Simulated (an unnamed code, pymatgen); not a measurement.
## MgV2N: diffraction from a script

Wanted: positions, intensities and indices of the lines of MgV2N. The structure is made up (other elements in a known structure type) and was relaxed with DFT (PBEsol) in that symmetry; it need not be stable.

Library: pymatgen 2026.9.24; kinematic powder X-ray diffraction, neutral independent atoms without anomalous dispersion, Lorentz-polarisation factor of an unpolarised beam without monochromator. For the neutron runs: kinematic powder neutron diffraction, constant wavelength, bound coherent scattering lengths of natural elements, Lorentz factor 1/(sin² θ cos θ), nuclear scattering alone.

## Run 1: Cu Kα (mean) X-rays, λ = 1.54184 Å

Contents of sample.cif:

```cif
data_sample
_cell_length_a 2.90824
_cell_length_b 2.90824
_cell_length_c 13.75721
_cell_angle_alpha 90.0000
_cell_angle_beta 90.0000
_cell_angle_gamma 120.0000
_space_group_name_H-M_alt 'P6_3/mmc'
_space_group_IT_number 194
loop_
_space_group_symop_operation_xyz
  'x,y,z'
  '-x,-y,-z'
  'x-y,x,z+1/2'
  '-x+y,-x,-z+1/2'
  '-y,x-y,z'
  'y,-x+y,-z'
  '-x,-y,z+1/2'
  'x,y,-z+1/2'
  '-x+y,-x,z'
  'x-y,x,-z'
  'y,-x+y,z+1/2'
  '-y,x-y,-z+1/2'
  '-y,-x,-z+1/2'
  'y,x,z+1/2'
  '-x,-x+y,-z'
  'x,x-y,z'
  '-x+y,y,-z+1/2'
  'x-y,-y,z+1/2'
  'y,x,-z'
  '-y,-x,z'
  'x,x-y,-z+1/2'
  '-x,-x+y,z+1/2'
  'x-y,-y,-z'
  '-x+y,y,z'
loop_
_atom_site_label
_atom_site_type_symbol
_atom_site_fract_x
_atom_site_fract_y
_atom_site_fract_z
_atom_site_occupancy
  V1 V 0.666667 0.333333 0.57566 1
  Mg1 Mg 0.333333 0.666667 0.750000 1
  N1 N 0.000000 0.000000 0.500000 1
```

run.py:

```python
from pymatgen.analysis.diffraction.xrd import XRDCalculator
from pymatgen.io.cif import CifParser

s = CifParser("sample.cif", occupancy_tolerance=1.01).parse_structures(primitive=False)[0]
print(s.composition.formula, "|", len(s), "sites | density %.3f g/cm^3" % s.density)
calc = XRDCalculator(wavelength="CuKa")
pat = calc.get_pattern(s, two_theta_range=(5, 110))
print("2theta      d       I   hkl x multiplicity")
for tt, d, i, hkls in zip(pat.x, pat.d_hkls, pat.y, pat.hkls):
    if i >= 1:
        print("%7.3f %7.4f %7.2f  " % (tt, d, i) + " ".join("(" + " ".join(map(str, h["hkl"])) + ")x%d" % h["multiplicity"] for h in hkls))
```

```console
$ python run.py
```

```text
Mg2 V4 N2 | 8 sites | density 4.621 g/cm^3
2theta      d       I   hkl x multiplicity
 12.870  6.8786   64.77  (0 0 0 2)x2
 35.647  2.5186   15.74  (1 0 -1 0)x6
 36.260  2.4774    3.71  (1 0 -1 1)x12
 39.294  2.2929   18.98  (0 0 0 6)x2
 40.879  2.2076  100.00  (1 0 -1 3)x12
 44.591  2.0320    1.60  (1 0 -1 4)x12
 49.034  1.8578    6.64  (1 0 -1 5)x12
 53.269  1.7197    1.01  (0 0 0 8)x2
 54.089  1.6955   18.39  (1 0 -1 6)x12
 64.033  1.4541   18.75  (2 -1 -1 0)x6
 65.623  1.4227    3.22  (2 -1 -1 2)x12
 65.753  1.4202    2.45  (1 0 -1 8)x12
 72.308  1.3067   13.84  (1 0 -1 9)x12
 75.494  1.2593    1.65  (2 0 -2 0)x6
 77.774  1.2280   13.51  (2 -1 -1 6)x12
 78.817  1.2143   12.19  (2 0 -2 3)x12
 84.513  1.1464    2.05  (0 0 0 12)x2
 84.637  1.1451    1.15  (2 0 -2 5)x12
 86.980  1.1202    2.16  (1 0 -1 11)x12
 87.942  1.1104    1.38  (2 -1 -1 8)x12
 88.603  1.1038    3.85  (2 0 -2 6)x12
 95.265  1.0434    1.33  (1 0 -1 12)x12
104.966  0.9719    5.98  (2 0 -2 9)x12
108.160  0.9519    1.61  (3 -1 -2 0)x12
```

Run time: 1.1 s on 4 threads of Arm Neoverse V2, with other jobs on the host, peak memory 0.18 GiB.

24 lines are printed; the strongest is 103 at 40.88° (d = 2.208 Å).

## Run 2: Cu Kα (mean) X-rays, λ = 1.54184 Å

Changes to sample.cif:

```diff
@@ -44 +44,2 @@
-  Mg1 Mg 0.333333 0.666667 0.750000 1
+  Mg1 Mg 0.333333 0.666667 0.750000 0.9
+  Ba1 Ba 0.333333 0.666667 0.750000 0.1
```

```console
$ python run.py
```

```text
Ba0.2 Mg1.8 V4 N2 | 8 sites | density 4.993 g/cm^3
2theta      d       I   hkl x multiplicity
 12.870  6.8786   34.77  (0 0 0 2)x2
 25.906  3.4393    1.39  (0 0 0 4)x2
 35.647  2.5186   16.36  (1 0 -1 0)x6
 39.294  2.2929   19.42  (0 0 0 6)x2
 40.879  2.2076  100.00  (1 0 -1 3)x12
 49.034  1.8578    3.13  (1 0 -1 5)x12
 54.089  1.6955   18.09  (1 0 -1 6)x12
 64.033  1.4541   18.69  (2 -1 -1 0)x6
 65.623  1.4227    1.43  (2 -1 -1 2)x12
 65.753  1.4202    1.48  (1 0 -1 8)x12
 72.308  1.3067   14.23  (1 0 -1 9)x12
 75.494  1.2593    1.73  (2 0 -2 0)x6
 77.774  1.2280   14.05  (2 -1 -1 6)x12
 78.817  1.2143   12.43  (2 0 -2 3)x12
 84.513  1.1464    2.12  (0 0 0 12)x2
 86.980  1.1202    1.16  (1 0 -1 11)x12
 88.603  1.1038    3.86  (2 0 -2 6)x12
 95.265  1.0434    1.47  (1 0 -1 12)x12
104.966  0.9719    6.27  (2 0 -2 9)x12
108.160  0.9519    1.72  (3 -1 -2 0)x12
```

Run time: 1.1 s on 4 threads of Arm Neoverse V2 (shared host), peak memory 0.18 GiB.

20 lines are printed; the strongest is 103 at 40.88° (d = 2.208 Å), with Ba in place of Mg, at the fixed cell, x = 0.1.

## Run 3: Cu Kα (mean) X-rays, λ = 1.54184 Å

Changes to sample.cif:

```diff
@@ -44,2 +44,2 @@
-  Mg1 Mg 0.333333 0.666667 0.750000 0.9
-  Ba1 Ba 0.333333 0.666667 0.750000 0.1
+  Mg1 Mg 0.333333 0.666667 0.750000 0.8
+  Ba1 Ba 0.333333 0.666667 0.750000 0.2
```

```console
$ python run.py
```

```text
Ba0.4 Mg1.6 V4 N2 | 8 sites | density 5.365 g/cm^3
2theta      d       I   hkl x multiplicity
 12.870  6.8786   16.47  (0 0 0 2)x2
 25.906  3.4393    2.97  (0 0 0 4)x2
 35.647  2.5186   16.90  (1 0 -1 0)x6
 39.294  2.2929   19.79  (0 0 0 6)x2
 40.879  2.2076  100.00  (1 0 -1 3)x12
 49.034  1.8578    1.17  (1 0 -1 5)x12
 54.089  1.6955   17.83  (1 0 -1 6)x12
 59.677  1.5494    1.30  (1 0 -1 7)x12
 64.033  1.4541   18.64  (2 -1 -1 0)x6
 72.308  1.3067   14.57  (1 0 -1 9)x12
 75.494  1.2593    1.81  (2 0 -2 0)x6
 77.774  1.2280   14.53  (2 -1 -1 6)x12
 78.817  1.2143   12.63  (2 0 -2 3)x12
 84.513  1.1464    2.17  (0 0 0 12)x2
 88.603  1.1038    3.87  (2 0 -2 6)x12
 95.265  1.0434    1.59  (1 0 -1 12)x12
104.405  0.9756    1.24  (1 0 -1 13)x12
104.966  0.9719    6.52  (2 0 -2 9)x12
108.160  0.9519    1.82  (3 -1 -2 0)x12
```

It took 1.1 s on 4 threads of Arm Neoverse V2, on a shared host, peak memory 0.18 GiB.

19 lines are printed; the strongest is 103 at 40.88° (d = 2.208 Å), with Ba in place of Mg, at the fixed cell, x = 0.2.

## Run 4: Cu Kα (mean) X-rays, λ = 1.54184 Å

Changes to sample.cif:

```diff
@@ -44,2 +44,2 @@
-  Mg1 Mg 0.333333 0.666667 0.750000 0.8
-  Ba1 Ba 0.333333 0.666667 0.750000 0.2
+  Mg1 Mg 0.333333 0.666667 0.750000 0.6
+  Ba1 Ba 0.333333 0.666667 0.750000 0.4
```

```console
$ python run.py
```

```text
Ba0.8 Mg1.2 V4 N2 | 8 sites | density 6.110 g/cm^3
2theta      d       I   hkl x multiplicity
 12.870  6.8786    1.17  (0 0 0 2)x2
 25.906  3.4393    6.80  (0 0 0 4)x2
 35.647  2.5186   17.78  (1 0 -1 0)x6
 36.260  2.4774    2.49  (1 0 -1 1)x12
 38.048  2.3651    1.95  (1 0 -1 2)x12
 39.294  2.2929   20.41  (0 0 0 6)x2
 40.879  2.2076  100.00  (1 0 -1 3)x12
 54.089  1.6955   17.42  (1 0 -1 6)x12
 59.677  1.5494    2.99  (1 0 -1 7)x12
 64.033  1.4541   18.55  (2 -1 -1 0)x6
 70.283  1.3393    2.18  (2 -1 -1 4)x12
 72.308  1.3067   15.12  (1 0 -1 9)x12
 75.494  1.2593    1.93  (2 0 -2 0)x6
 77.774  1.2280   15.31  (2 -1 -1 6)x12
 78.817  1.2143   12.97  (2 0 -2 3)x12
 79.363  1.2073    1.17  (1 0 -1 10)x12
 84.513  1.1464    2.26  (0 0 0 12)x2
 88.603  1.1038    3.89  (2 0 -2 6)x12
 95.265  1.0434    1.80  (1 0 -1 12)x12
100.964  0.9993    1.34  (2 -1 -1 10)x12
104.405  0.9756    1.90  (1 0 -1 13)x12
104.966  0.9719    6.94  (2 0 -2 9)x12
108.160  0.9519    1.99  (3 -1 -2 0)x12
```

It took 1.1 s on 4 threads of Arm Neoverse V2, with other jobs on the host, peak memory 0.18 GiB.

23 lines are printed; the strongest is 103 at 40.88° (d = 2.208 Å), with Ba in place of Mg, at the fixed cell, x = 0.4.

## Run 5: neutrons of λ = 1.909 Å

Changes to sample.cif:

```diff
@@ -44,2 +44 @@
-  Mg1 Mg 0.333333 0.666667 0.750000 0.6
-  Ba1 Ba 0.333333 0.666667 0.750000 0.4
+  Mg1 Mg 0.333333 0.666667 0.750000 1
```

Changes to run.py:

```diff
@@ -1 +1 @@
-from pymatgen.analysis.diffraction.xrd import XRDCalculator
+from pymatgen.analysis.diffraction.neutron import NDCalculator
@@ -6,2 +6,2 @@
-calc = XRDCalculator(wavelength="CuKa")
-pat = calc.get_pattern(s, two_theta_range=(5, 110))
+calc = NDCalculator(wavelength=1.909)
+pat = calc.get_pattern(s, two_theta_range=(0, 90))
```

```console
$ python run.py
```

```text
Mg2 V4 N2 | 8 sites | density 4.621 g/cm^3
2theta      d       I   hkl x multiplicity
 15.953  6.8786   10.85  (0 0 0 2)x2
 32.225  3.4393   50.06  (0 0 0 4)x2
 44.541  2.5186   18.53  (1 0 -1 0)x6
 45.322  2.4774   17.76  (1 0 -1 1)x12
 47.605  2.3651  100.00  (1 0 -1 2)x12
 49.201  2.2929    2.33  (0 0 0 6)x2
 51.237  2.2076    9.39  (1 0 -1 3)x12
 56.034  2.0320   21.79  (1 0 -1 4)x12
 61.832  1.8578   11.43  (1 0 -1 5)x12
 67.429  1.7197   15.15  (0 0 0 8)x2
 68.521  1.6955   51.57  (1 0 -1 6)x12
 76.055  1.5494    7.56  (1 0 -1 7)x12
 82.053  1.4541   29.72  (2 -1 -1 0)x6
 84.276  1.4227    3.72  (2 -1 -1 2)x12
 84.458  1.4202   12.01  (1 0 -1 8)x12
```

Time and hardware: 1.1 s on 4 threads of Arm Neoverse V2, on a shared host, peak memory 0.18 GiB.

15 lines are printed; the strongest is 102 at 47.60° (d = 2.365 Å).

**Reading.** The cell of run 1 is hexagonal, P6_3/mmc. In the true structure no condition holds for general hkl: the lattice is primitive. Further conditions: hhl: l=2n (conditions on zones mark glide planes, those on rows screw axes). Absences alone leave P31c, P-31c, P6_3mc, P-62c and P6_3/mmc; intensities must choose among them. pymatgen writes hexagonal indices with four numbers and prints one member of each family of equal d, which need not be the member that the centring allows; its multiplicities count absent members too.

[Logs are printed without paths, hosts, clocks, repeated set-up lines and the standing remarks that a program may print on its own settings, such as how far it seeks lower states.]

[A formula made up here can match a known compound.]
